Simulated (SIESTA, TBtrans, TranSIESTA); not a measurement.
# Cr chain with one bond drawn out by 1.5 Å: electron transport, part 3 of 6

How much does the conductance of Cr chain with one bond drawn out by 1.5 Å change when one lead's moments are turned? The current runs along the third cell vector; the first and last atoms are layers of the leads.

SIESTA 5.4.2, TranSIESTA 5.4.2 and TBtrans 5.4.2; LDA, numerical atomic orbitals (DZP), PseudoDojo norm-conserving files converted to PSML; Green functions with half-infinite leads (the session's first sound run).

So far. Step 2 (The electrode): SIESTA lists orbital radii in bohr. The longest on the lead's atoms, 7.43 bohr, is 3.93 Å, so two such orbitals overlap up to 7.86 Å; the nearest atoms of layers two apart are 12.00 Å apart. The projectors of the pseudopotentials let the Hamiltonian reach a little farther than the overlap. Step 3 (The junction at zero bias, case parallel): The open region is not held to a fixed charge; it ends 0.0024 electron under neutrality, which is small.

### Step 4. T(E) at 0 V, case parallel

This step: LDA, numerical atomic orbitals (DZP), PseudoDojo norm-conserving files converted to PSML; open system by non-equilibrium Green functions (TBtrans 5.4.2).

T(E) comes from the Green function of the saved Hamiltonian with both leads attached, energy by energy.

Input file TBT.fdf:

```
TS.Voltage 0 eV
%block TBT.k
  1 0 0 0.0
  0 1 0 0.0
  0 0 1 0.0
%endblock TBT.k
%block TBT.Contour.line
  from -2.0125 eV to 2.0125 eV
  delta 0.025 eV
  method mid-rule
%endblock TBT.Contour.line
TBT.T.Bulk true
TBT.DOS.Gf true
TBT.T.Eig 3
TBT.Elecs.Eta 0.0001 eV
TBT.DOS.A true
TBT.Current.Orb true
%include DEV.fdf
```

On the command line:

```console
OMP_NUM_THREADS=1 mpirun -n 4 tbtrans TBT.fdf > parallel.tbt0.out
```

The log of the run:

```text
[set-up: chosen lines alone; mixer, timer, moment and ruler lines and repeats of a warning are left out throughout]
                           *  WELCOME TO TBtrans  *
reinit: Reading from file TBT.fdf
reinit: System Label: DEV
tbt: Number of transport k-points = 1
tbt: Electronic temperature (reference)             =  300.0000 K
tbt: No applied bias
tbt:           >> Electrodes <<
tbt: >> Left
tbt:   Chemical shift                               =    0.000000 eV
tbt:   Electronic temperature                       =  300.000000 K
tbt:   Electrode self-energy imaginary Eta          =  0.1000E-03 eV
tbt: >> Right
tbt:   Chemical shift                               =    0.000000 eV
tbt:   Electronic temperature                       =  300.000000 K
tbt:   Electrode self-energy imaginary Eta          =  0.1000E-03 eV
ts:              >> TBtrans contour <<
 Left principal cell is perfect!
 Right principal cell is perfect!
Region (4): [A]-device
  [ 5 -- 8 ]
  [ 1 -- 4 ]
  [ 5 -- 7 ]
  [ 9 -- 12 ]
  [ 6 -- 8 ]
Region (3): [TRI] device region
tbt: [memory] sum of electrode and sparse: 1.022 MB
tbt: Estimated file size of DEV.TBT_UP.nc: 2.563 MB
[...]
Currents (ensure entire Fermi function window):
Left -> Right, V [V] / I [A]:  0.00000     V /  0.00000     A
Left -> Right, V [V] / P [W]:  0.00000     V /  0.00000     W
[...]
tbt: Estimated file size of DEV.TBT_DN.nc: 2.563 MB
[...]
Currents (ensure entire Fermi function window):
Left -> Right, V [V] / I [A]:  0.00000     V /  0.00000     A
Left -> Right, V [V] / P [W]:  0.00000     V /  0.00000     W
```

It took 9.4 s on 4 MPI ranks of Intel Xeon Platinum 8259CL at 2.50GHz (Skylake/Cascade Lake), shared host; peak memory 0.19 GiB.

This step gave:

- transmission of spin up: 1.024
- transmission of spin down: 0.6296
- open channels, spin up: 2.998
- open channels, spin down: 0.9997
- conductance: 0.8263 G₀
- thermopower: -4.544 μV/K

Each spin. The transmission by energy, zero at the Fermi level:

| energy (eV) | up | down |
| --- | --- | --- |
| -2.000 | 0.282 | 0.00824 |
| -1.800 | 0.345 | 0.0306 |
| -1.600 | 0.411 | 0.0683 |
| -1.400 | 0.475 | 0.122 |
| -1.200 | 0.537 | 0.187 |
| -1.000 | 0.596 | 0.261 |
| -0.800 | 0.658 | 0.337 |
| -0.600 | 0.726 | 0.414 |
| -0.400 | 0.813 | 0.488 |
| -0.200 | 0.969 | 0.561 |
| 0.000 | 1.02 | 0.630 |
| 0.125 | 1.10 | 0.671 |
| 0.200 | 0.895 | 0.695 |
| 0.400 | 0.864 | 0.755 |
| 0.600 | 0.908 | 0.809 |
| 0.800 | 0.946 | 0.855 |
| 1.000 | 1.03 | 0.898 |
| 1.200 | 1.22 | 0.934 |
| 1.400 | 1.33 | 0.963 |
| 1.600 | 1.39 | 0.984 |
| 1.750 | 1.40 | 0.994 |
| 1.800 | 1.40 | 0.997 |
| 2.000 | 1.36 | 1.00 |

Mulliken DOS an atom, spin up over height of the atomic layer and energy from the Fermi level.

Values in states/eV, 22 rows by 4 columns, each cell a mean:
```
0.58 0.67 0.67 0.58
0.59 0.67 0.67 0.59
0.59 0.65 0.65 0.59
0.56 0.62 0.62 0.56
0.51 0.56 0.56 0.51
0.30 0.36 0.36 0.30
0.08 0.16 0.16 0.08
0.08 0.16 0.16 0.08
0.08 0.15 0.15 0.08
0.17 0.23 0.23 0.17
1.08 1.01 1.01 1.08
0.99 1.03 1.03 0.99
2.01 1.84 1.84 2.01
1.14 1.67 1.67 1.14
0.64 1.88 1.88 0.64
1.54 3.08 3.08 1.54
3.60 2.48 2.48 3.60
3.46 1.83 1.83 3.46
1.24 1.41 1.41 1.24
0.93 1.26 1.26 0.93
1.32 1.13 1.13 1.32
1.63 0.98 0.98 1.63
```
Columns: height of the atomic layer (Å) from 10.8 to 19.5 (not evenly spaced); rows upwards: energy from the Fermi level (eV) from -2 to 2.

Mulliken DOS an atom, spin down over height of the atomic layer and energy from the Fermi level.

Ten even steps from '_' (0.08 states/eV) to '@' (2.01 states/eV), each cell a mean:
```
==****==
++****++
**++++**
##++++##
@@====@@
@@----@@
%%::::%%
--....--
________
________
________
________
________
________
________
________
________
________
________
..____..
________
________
```
Columns: height of the atomic layer (Å) from 10.8 to 19.5 (not evenly spaced); rows upwards: energy from the Fermi level (eV) from -2 to 2.

Each spin. The open channels of the lead by energy, zero at the Fermi level:

| energy (eV) | up | down |
| --- | --- | --- |
| -2.000 | 4.00 | 0.999 |
| -1.900 | 4.00 | 0.999 |
| -1.800 | 4.00 | 0.999 |
| -1.700 | 4.00 | 0.999 |
| -1.600 | 4.00 | 0.999 |
| -1.500 | 4.00 | 1.000 |
| -1.400 | 4.00 | 1.000 |
| -1.300 | 5.99 | 1.000 |
| -1.200 | 5.99 | 1.000 |
| -1.100 | 5.99 | 1.000 |
| -1.000 | 5.99 | 1.000 |
| -0.900 | 5.99 | 1.000 |
| -0.800 | 5.99 | 1.000 |
| -0.700 | 5.98 | 1.000 |
| -0.600 | 4.00 | 1.000 |
| -0.500 | 4.00 | 1.000 |
| -0.400 | 4.00 | 1.000 |
| -0.300 | 4.00 | 1.000 |
| -0.200 | 4.00 | 1.000 |
| -0.100 | 3.00 | 1.000 |
| 0.000 | 3.00 | 1.000 |
| 0.100 | 3.00 | 1.000 |
| 0.200 | 2.99 | 1.000 |
| 0.300 | 1.000 | 1.000 |
| 0.400 | 1.000 | 1.000 |
| 0.500 | 1.000 | 1.000 |
| 0.600 | 1.000 | 2.98 |
| 0.700 | 1.000 | 3.99 |
| 0.800 | 1.000 | 4.00 |
| 0.900 | 1.000 | 4.00 |
| 1.000 | 3.00 | 4.00 |
| 1.100 | 3.00 | 4.00 |
| 1.200 | 3.00 | 4.00 |
| 1.300 | 3.00 | 4.00 |
| 1.400 | 3.00 | 4.00 |
| 1.500 | 3.00 | 4.00 |
| 1.600 | 3.00 | 4.00 |
| 1.700 | 3.00 | 4.00 |
| 1.800 | 3.00 | 4.00 |
| 1.900 | 3.00 | 4.00 |
| 2.000 | 3.00 | 4.00 |

The density of states has structure finer than the step of the table below, so its rows give means over 0.1 eV, whole bins alone (the curve runs from -2 to 2 eV). Peaks (eV: height): up -1.02: 12.5, -0.20: 11.2; down 1.15: 5.75.

Each spin; device region. The density of states by energy, zero at the Fermi level; means over each step; values in states/eV:

| energy (eV) | up | down |
| --- | --- | --- |
| -1.9 | 5.20 | 0.707 |
| -1.8 | 5.03 | 0.811 |
| -1.7 | 4.79 | 0.883 |
| -1.6 | 4.51 | 0.930 |
| -1.5 | 4.22 | 0.957 |
| -1.4 | 4.21 | 0.967 |
| -1.3 | 7.92 | 0.964 |
| -1.2 | 10.5 | 0.949 |
| -1.1 | 12.0 | 0.927 |
| -1.0 | 12.3 | 0.899 |
| -0.9 | 10.9 | 0.867 |
| -0.8 | 8.54 | 0.835 |
| -0.7 | 5.80 | 0.802 |
| -0.6 | 4.66 | 0.770 |
| -0.5 | 5.24 | 0.740 |
| -0.4 | 6.18 | 0.713 |
| -0.3 | 7.72 | 0.687 |
| -0.2 | 7.91 | 0.665 |
| -0.1 | 3.99 | 0.645 |
| 0.0 | 4.18 | 0.628 |
| 0.1 | 4.27 | 0.613 |
| 0.2 | 2.29 | 0.601 |
| 0.3 | 0.459 | 0.591 |
| 0.4 | 0.460 | 0.583 |
| 0.5 | 0.462 | 0.578 |
| 0.6 | 0.464 | 1.30 |
| 0.7 | 0.468 | 3.41 |
| 0.8 | 0.472 | 4.48 |
| 0.9 | 0.478 | 5.14 |
| 1.0 | 1.32 | 5.54 |
| 1.1 | 1.91 | 5.73 |
| 1.2 | 2.16 | 5.73 |
| 1.3 | 2.30 | 5.59 |
| 1.4 | 2.39 | 5.36 |
| 1.5 | 2.45 | 5.11 |
| 1.6 | 2.49 | 4.87 |
| 1.7 | 2.51 | 4.68 |
| 1.8 | 2.52 | 4.59 |
| 1.9 | 2.51 | 4.63 |

Table of eigenchannel transmission by energy, zero at the Fermi level:

| energy (eV) | channel 1 up | channel 2 up | channel 3 up | channel 1 down | channel 2 down |
| --- | --- | --- | --- | --- | --- |
| -2.000 | 0.281 | 2.7e-4 | 9.3e-5 | 0.00824 | 3.8e-13 |
| -1.800 | 0.343 | 7.7e-4 | 6.2e-4 | 0.0306 | 3.5e-13 |
| -1.600 | 0.406 | 0.00186 | 0.00186 | 0.0683 | 3.2e-13 |
| -1.400 | 0.464 | 0.00409 | 0.00409 | 0.122 | 3.0e-13 |
| -1.200 | 0.517 | 0.00763 | 0.00763 | 0.187 | 2.8e-13 |
| -1.000 | 0.563 | 0.0129 | 0.0129 | 0.261 | 2.6e-13 |
| -0.800 | 0.606 | 0.0208 | 0.0208 | 0.337 | 2.5e-13 |
| -0.600 | 0.647 | 0.0326 | 0.0326 | 0.414 | 2.4e-13 |
| -0.400 | 0.686 | 0.0512 | 0.0512 | 0.488 | 2.4e-13 |
| -0.200 | 0.707 | 0.0993 | 0.0811 | 0.561 | 2.5e-13 |
| 0.000 | 0.769 | 0.128 | 0.128 | 0.630 | 2.9e-13 |
| 0.200 | 0.818 | 0.0386 | 0.0386 | 0.695 | 4.5e-13 |
| 0.400 | 0.864 | 8.0e-10 | 8.0e-10 | 0.755 | 1.2e-12 |
| 0.600 | 0.908 | 3.0e-10 | 3.0e-10 | 0.809 | 2.8e-5 |
| 0.800 | 0.946 | 8.0e-10 | 8.0e-10 | 0.853 | 8.4e-4 |
| 1.000 | 0.977 | 0.0280 | 0.0280 | 0.895 | 0.00155 |
| 1.200 | 0.996 | 0.111 | 0.111 | 0.930 | 0.00189 |
| 1.400 | 0.999 | 0.165 | 0.165 | 0.959 | 0.00179 |
| 1.600 | 0.979 | 0.204 | 0.204 | 0.979 | 0.00144 |
| 1.800 | 0.929 | 0.236 | 0.236 | 0.992 | 0.00265 |
| 2.000 | 0.833 | 0.264 | 0.264 | 0.998 | 0.00451 |

The conductance is 0.826 G0. The largest eigenchannels at the Fermi level pass 0.77, 0.63, 0.13 and 0.13. By hand: With G0 = 2e²/h = 77.48 µS, G = 0.826 × 77.48 µS = 64.0 µS, a resistance of 15.6 kΩ. Mott's formula S = −(π²k²T/3e) d ln T/dE has the factor 7.33 µV/K × eV at 300 K; T(−0.05 eV) = 1.598 and T(+0.05 eV) = 1.708 give a slope of 0.665 per eV and S ≈ -4.88 µV/K, against -4.54 from the full integral. The shot noise follows from the channels: F = ΣT(1 − T)/ΣT = 0.634 / 1.65 = 0.38.

### Step 5. Self-consistent junction under bias, case parallel, bias 0.2 V

This step: LDA, numerical atomic orbitals (DZP), PseudoDojo norm-conserving files converted to PSML; open system by non-equilibrium Green functions (TranSIESTA 5.4.2).

Moments parallel. The lower lead's level is set to +0.1 eV and the upper one's to -0.1 eV. The run starts from the density of the voltage before, since a large jump in bias often fails to converge.

Input file DEV.fdf:

```
SystemLabel DEV
NumberOfAtoms 12
NumberOfSpecies 1
%block ChemicalSpeciesLabel
  1 24 Cr
%endblock ChemicalSpeciesLabel
LatticeConstant 1.0 Ang
%block LatticeVectors
  9.000000 0.000000 0.000000
  0.000000 9.000000 0.000000
  0.000000 0.000000 30.300000
%endblock LatticeVectors
AtomicCoordinatesFormat Ang
%block AtomicCoordinatesAndAtomicSpecies
  4.500000 4.500000 1.200000 1
  4.500000 4.500000 3.600000 1
  4.500000 4.500000 6.000000 1
  4.500000 4.500000 8.400000 1
  4.500000 4.500000 10.800000 1
  4.500000 4.500000 13.200000 1
  4.500000 4.500000 17.100000 1
  4.500000 4.500000 19.500000 1
  4.500000 4.500000 21.900000 1
  4.500000 4.500000 24.300000 1
  4.500000 4.500000 26.700000 1
  4.500000 4.500000 29.100000 1
%endblock AtomicCoordinatesAndAtomicSpecies
%block DM.InitSpin
  1 4.00
  2 4.00
  3 4.00
  4 4.00
  5 4.00
  6 4.00
  7 4.00
  8 4.00
  9 4.00
  10 4.00
  11 4.00
  12 4.00
%endblock DM.InitSpin
XC.Functional LDA
XC.Authors PW92
PAO.BasisSize DZP
PAO.EnergyShift 0.01 Ry
PAO.SplitNorm 0.15
Mesh.Cutoff 300 Ry
ElectronicTemperature 300 K
Spin polarized
MaxSCFIterations 120
SCF.MustConverge true
SCF.DM.Tolerance 0.002
SCF.H.Tolerance 0.03 eV
TS.SCF.DM.Tolerance 0.0001
TS.SCF.H.Tolerance 3.675e-04 Ry
SCF.Mixer.Method Pulay
SCF.Mixer.Weight 0.05
SCF.Mixer.History 4
WriteMullikenPop 1
%block kgrid.MonkhorstPack
  1 0 0 0.0
  0 1 0 0.0
  0 0 5 0.0
%endblock kgrid.MonkhorstPack
%block TS.Elecs
  Left
  Right
%endblock TS.Elecs
%block TS.Elec.Left
  HS ELEC.TSHS
  DM-init bulk
  chemical-potential Left
  semi-inf-direction -A3
  electrode-position 1
  bulk true
  Eta 0.0001 eV
  Out-of-core true
  tbt.Out-of-core false
%endblock TS.Elec.Left
%block TS.Elec.Right
  HS ELEC.TSHS
  DM-init bulk
  chemical-potential Right
  semi-inf-direction +A3
  electrode-position end -1
  bulk true
  Eta 0.0001 eV
  Out-of-core true
  tbt.Out-of-core false
%endblock TS.Elec.Right
%block TS.ChemPots
  Left
  Right
%endblock TS.ChemPots
%block TS.ChemPot.Left
  mu V/2
  contour.eq
    begin
      C-Left
      T-Left
    end
%endblock TS.ChemPot.Left
%block TS.Contour.C-Left
  part circle
  from -90.0 eV + V/2 to -10 kT + V/2
  points 40
  method g-legendre
%endblock TS.Contour.C-Left
%block TS.Contour.T-Left
  part tail
  from prev to inf
  points 10
  method g-fermi
%endblock TS.Contour.T-Left
%block TS.ChemPot.Right
  mu -V/2
  contour.eq
    begin
      C-Right
      T-Right
    end
%endblock TS.ChemPot.Right
%block TS.Contour.C-Right
  part circle
  from -90.0 eV - V/2 to -10 kT - V/2
  points 40
  method g-legendre
%endblock TS.Contour.C-Right
%block TS.Contour.T-Right
  part tail
  from prev to inf
  points 10
  method g-fermi
%endblock TS.Contour.T-Right
TS.Elecs.Neglect.Principal true
TS.Contours.Eq.Pole 2.5 eV
%block TS.Contours.nEq
  neq
%endblock TS.Contours.nEq
%block TS.Contour.nEq.neq
  part line
  from -|V|/2 - 5 kT to |V|/2 + 5 kT
  delta 0.02 eV
  method mid-rule
%endblock TS.Contour.nEq.neq
SaveElectrostaticPotential true
DM.UseSaveDM true
SolutionMethod transiesta
TS.Voltage 0.2 eV
TS.SCF.dQ.Converge false
TS.Contours.nEq.Eta 0.005 eV
```

On the command line:

```console
OMP_NUM_THREADS=1 mpirun -n 4 siesta DEV.fdf > parallel.scf0.2.out
```

The log of the run:

```text
[set-up: chosen lines alone; mixer, timer, moment and ruler lines and repeats of a warning are left out throughout]
                           *  WELCOME TO SIESTA  *
reinit: Reading from file DEV.fdf
reinit: System Label: DEV
Semicore shell(s) with  8 electrons included in the valence for Cr
# WARNING: This information might be incomplete!
siesta: System type = chain
initatomlists: Number of atoms, orbitals, and projectors:     12   228   216
redata: Spin configuration                          = collinear
redata: Mesh Cutoff                                 =   300.0000 Ry
redata: Max. number of SCF Iter                     =      120
Total number of electrons:   168.000000
siesta: k-grid: Number of k-points = 3
ts: Voltage                                         =    0.2000 Volts
ts: Electronic temperature                          =  300.000000 K
ts: Solution method                                 =    BTD
ts:           >> Electrodes <<
ts: >> Left
ts:   Semi-infinite direction for electrode         = negative wrt. E3
ts:   Chemical shift                                =    0.100000 eV
ts:   Electronic temperature                        =  300.000000 K
ts:   Bulk H, S in electrode region                 =    T
ts: >> Right
ts:   Semi-infinite direction for electrode         = positive wrt. E3
ts:   Chemical shift                                =   -0.100000 eV
ts:   Electronic temperature                        =  300.000000 K
ts:   Bulk H, S in electrode region                 =    T
ts:            >> Residual contour <<
ts:    Number of poles                              =   16
ts:    Number of poles                              =   16
ts:          >> Equilibrium contour <<
ts:         >> non-Equilibrium contour <<
 Left principal cell is perfect!
 Right principal cell is perfect!
Attempting to read DM, EDM from TSDE file... Succeeded...
                     *  WELCOME TO TRANSIESTA  *
InitMesh: MESH = 96 x 96 x 320 = 2949120
InitMesh: Mesh cutoff (required, used) =   300.000   308.260 Ry
[...]
transiesta: Charge distribution, target =    168.00000
Total charge                  [Q]  :    114.19362     53.80357    167.99719
Device                        [D]  :     37.65351     17.63795
Left                          [E1] :    37.59390     17.70159
Left                 / device [C1] :     0.45659      0.24852
Right                         [E2] :    37.59390     17.70159
Right                / device [C2] :     0.45660      0.24852
Other                         [O]  :      0.43911      0.26539
Excess charge                [dQ]  : -2.80844E-03
ts-q:         D        E1        C1        E2        C2         dQ    Qup-Qdn
ts-q:    55.284    55.295     0.718    55.295     0.680 -0.231E-01  0.604E+02
[...]
iscf     Eharris(eV)        E_KS(eV)     FreeEng(eV)     dDmax    Ef(eV) dHmax(eV)
ts-scf:    1   -36003.420535   -36004.065521   -36004.065521  0.020973 -3.389701  2.094494
ts-q:    55.340    55.295     0.702    55.295     0.711  0.483E-01  0.604E+02
ts-scf:    2   -36005.090432   -36004.746104   -36004.746104  0.022820 -3.389701  1.015945
ts-q:    55.272    55.295     0.704    55.295     0.704 -0.245E-01  0.604E+02
ts-scf:    3   -36003.880047   -36004.332341   -36004.332341  0.007444 -3.389701  0.235880
ts-q:    55.295    55.295     0.705    55.295     0.705  0.365E-04  0.604E+02
ts-scf:    4   -36004.628608   -36004.479824   -36004.479824  0.001301 -3.389701  0.081838
ts-q:    55.286    55.295     0.704    55.295     0.705 -0.964E-02  0.604E+02
ts-scf:    5   -36004.374356   -36004.427910   -36004.427910  0.000937 -3.389701  0.059017
ts-q:    55.292    55.295     0.704    55.295     0.706 -0.246E-02  0.604E+02
ts-scf:    6   -36004.513320   -36004.470243   -36004.470243  0.000441 -3.389701  0.009905
ts-q:    55.292    55.295     0.703    55.295     0.706 -0.249E-02  0.604E+02
ts-scf:    7   -36004.467782   -36004.469005   -36004.469005  0.000209 -3.389701  0.006689
ts-q:    55.292    55.295     0.703    55.295     0.707 -0.248E-02  0.604E+02
ts-scf:    8   -36004.464900   -36004.466939   -36004.466939  0.000252 -3.389701  0.005043
ts-q:    55.292    55.295     0.703    55.295     0.707 -0.250E-02  0.604E+02
ts-scf:    9   -36004.464851   -36004.465898   -36004.465898  0.000078 -3.389701  0.004236
SCF Convergence by DM+H criterion
max |DM_out - DM_in|         :     0.0000777011
max |H_out - H_in|      (eV) :     0.0042357714
     Q(TS) - Q(dev)          :    -0.0024963919
SCF cycle converged after 9 iterations
[...]
siesta: E_KS(eV) =           -28971.9811
[...]
Max    2.177262    constrained
[...]
Max    2.177262    constrained
[...]
transiesta: Charge distribution, target =    168.00000
Total charge                  [Q]  :    114.19544     53.80206    167.99750
Device                        [D]  :     37.65532     17.63695
Left                          [E1] :    37.59390     17.70159
Left                 / device [C1] :     0.45632      0.24674
Right                         [E2] :    37.59390     17.70159
Right                / device [C2] :     0.45688      0.24980
Other                         [O]  :      0.43911      0.26539
Excess charge                [dQ]  : -2.49639E-03
[...]
siesta: Final energy (eV):
siesta:  Band Struct. =   -5335.079253
siesta:       Kinetic =   12915.352969
siesta:       Hartree =   22344.138774
siesta:         Edftu =       0.000000
siesta:       Eso     =       0.000000
siesta:    Ext. field =       0.000000
siesta:         Exch. =   -3937.514029
siesta:         Corr. =    -343.742907
siesta:     Bulk bias =       0.000000
siesta:   Exch.-corr. =   -4281.256936
siesta:  Ion-electron =  -58542.118340
siesta:       Ion-ion =   -1408.097531
siesta:       Ekinion =       0.000000
siesta: D3 dispersion =       0.000000
siesta:         Total =  -28971.981063
ts:         E-dN  =       0.010109
ts:     Band Stru =   -1772.772755
ts:       Kinetic =    4313.314101
ts:      Ion-elec =  -56972.564306
ts:         Total =  -36004.465898
siesta:         Fermi =      -3.389701
siesta: Atomic forces (eV/Ang):
siesta:      1    0.000000    0.000000   -0.059457
siesta:      2   -0.000000   -0.000000   -0.000822
siesta:      3   -0.000000    0.000000   -0.035854
siesta:      4   -0.000000   -0.000000    0.133477
siesta:      5    0.000000   -0.000000   -0.134021
siesta:      6    0.000000   -0.000000    2.174996
siesta:      7   -0.000000   -0.000000   -2.177262
siesta:      8    0.000000    0.000000   -0.172854
siesta:      9    0.000000    0.000000    0.149696
siesta:     10   -0.000000   -0.000000    0.122123
siesta:     11    0.000000   -0.000000    0.001000
siesta:     12   -0.000000   -0.000000   -0.061634
siesta: ----------------------------------------
siesta:    Tot    0.000000   -0.000000   -0.060613
[...]
WARNING: BASIS_ENTHALPY and BASIS_HARRIS_ENTHALPY files are deprecated. They will be removed in future releases.
[...]
Mulliken Atomic Populations:
Atom #   charge [q] valence [e]      Sz [e]  Species
     1     0.000000   14.000000    5.016506  Cr
     2     0.000000   14.000000    5.016505  Cr
     3     0.000459   13.999541    5.018577  Cr
     4     0.000263   13.999737    5.032373  Cr
     5    -0.080416   14.080416    5.085031  Cr
     6     0.069656   13.930344    5.041137  Cr
     7     0.088509   13.911491    5.030350  Cr
     8    -0.074890   14.074890    5.070189  Cr
     9    -0.002391   14.002391    5.031000  Cr
    10     0.001305   13.998695    5.018696  Cr
    11     0.000001   13.999999    5.016505  Cr
    12    -0.000000   14.000000    5.016506  Cr
-------------------------------------------
 Total     0.002496               60.393375
[...]
dhscf: Vacuum level (max, mean) =    0.158081    0.037767 eV
[...]
Job completed
Job completed
```

It took 31 s on 4 MPI ranks; peak memory 1.1 GiB.

This step gave:

```
excess charge of the open region : -0.0025 e
```

Electrostatic, mean over the points within 1.5 Å of the atoms' projections. The potential energy less that at 0 V, bias 0.2 V by z:

| z (Å) | potential energy less that at 0 V, bias 0.2 V (eV) |
| --- | --- |
| 0 | 0.100 |
| 1 | 0.0982 |
| 2 | 0.0963 |
| 3 | 0.0946 |
| 4 | 0.0931 |
| 5 | 0.0920 |
| 6 | 0.0919 |
| 7 | 0.0939 |
| 8 | 0.0991 |
| 9 | 0.0945 |
| 10 | 0.0895 |
| 11 | 0.0795 |
| 12 | 0.0443 |
| 13 | 0.0692 |
| 14 | 0.0678 |
| 15 | 0.00870 |
| 16 | -0.0555 |
| 17 | -0.0717 |
| 18 | -0.0478 |
| 19 | -0.0669 |
| 20 | -0.0904 |
| 21 | -0.0924 |
| 22 | -0.101 |
| 23 | -0.0965 |
| 24 | -0.0930 |
| 25 | -0.0926 |
| 26 | -0.0934 |
| 27 | -0.0948 |
| 28 | -0.0965 |
| 29 | -0.0982 |
| 30 | -0.100 |

Mulliken moment by atom:

| atom | Mulliken moment (μB) |
| --- | --- |
| Cr1 | 5.02 |
| Cr2 | 5.02 |
| Cr3 | 5.02 |
| Cr4 | 5.03 |
| Cr5 | 5.08 |
| Cr6 | 5.04 |
| Cr7 | 5.03 |
| Cr8 | 5.07 |
| Cr9 | 5.03 |
| Cr10 | 5.02 |
| Cr11 | 5.02 |
| Cr12 | 5.02 |

The open region is not held to a fixed charge; it ends 0.0025 electron under neutrality, which is small.

(Continued in part 4 of 6.)

[Logs are printed without paths, hosts, clocks, repeated set-up lines and the standing remarks that a program may print on its own settings, such as how far it seeks lower states.]

[Hosts, paths, dates, database ids (printed as entryN), source tags and the programs' standing remarks are cut or masked in the printed files.]

[The hand estimate by Mott's formula is printed only where it lies within 25 % of the full integral.]
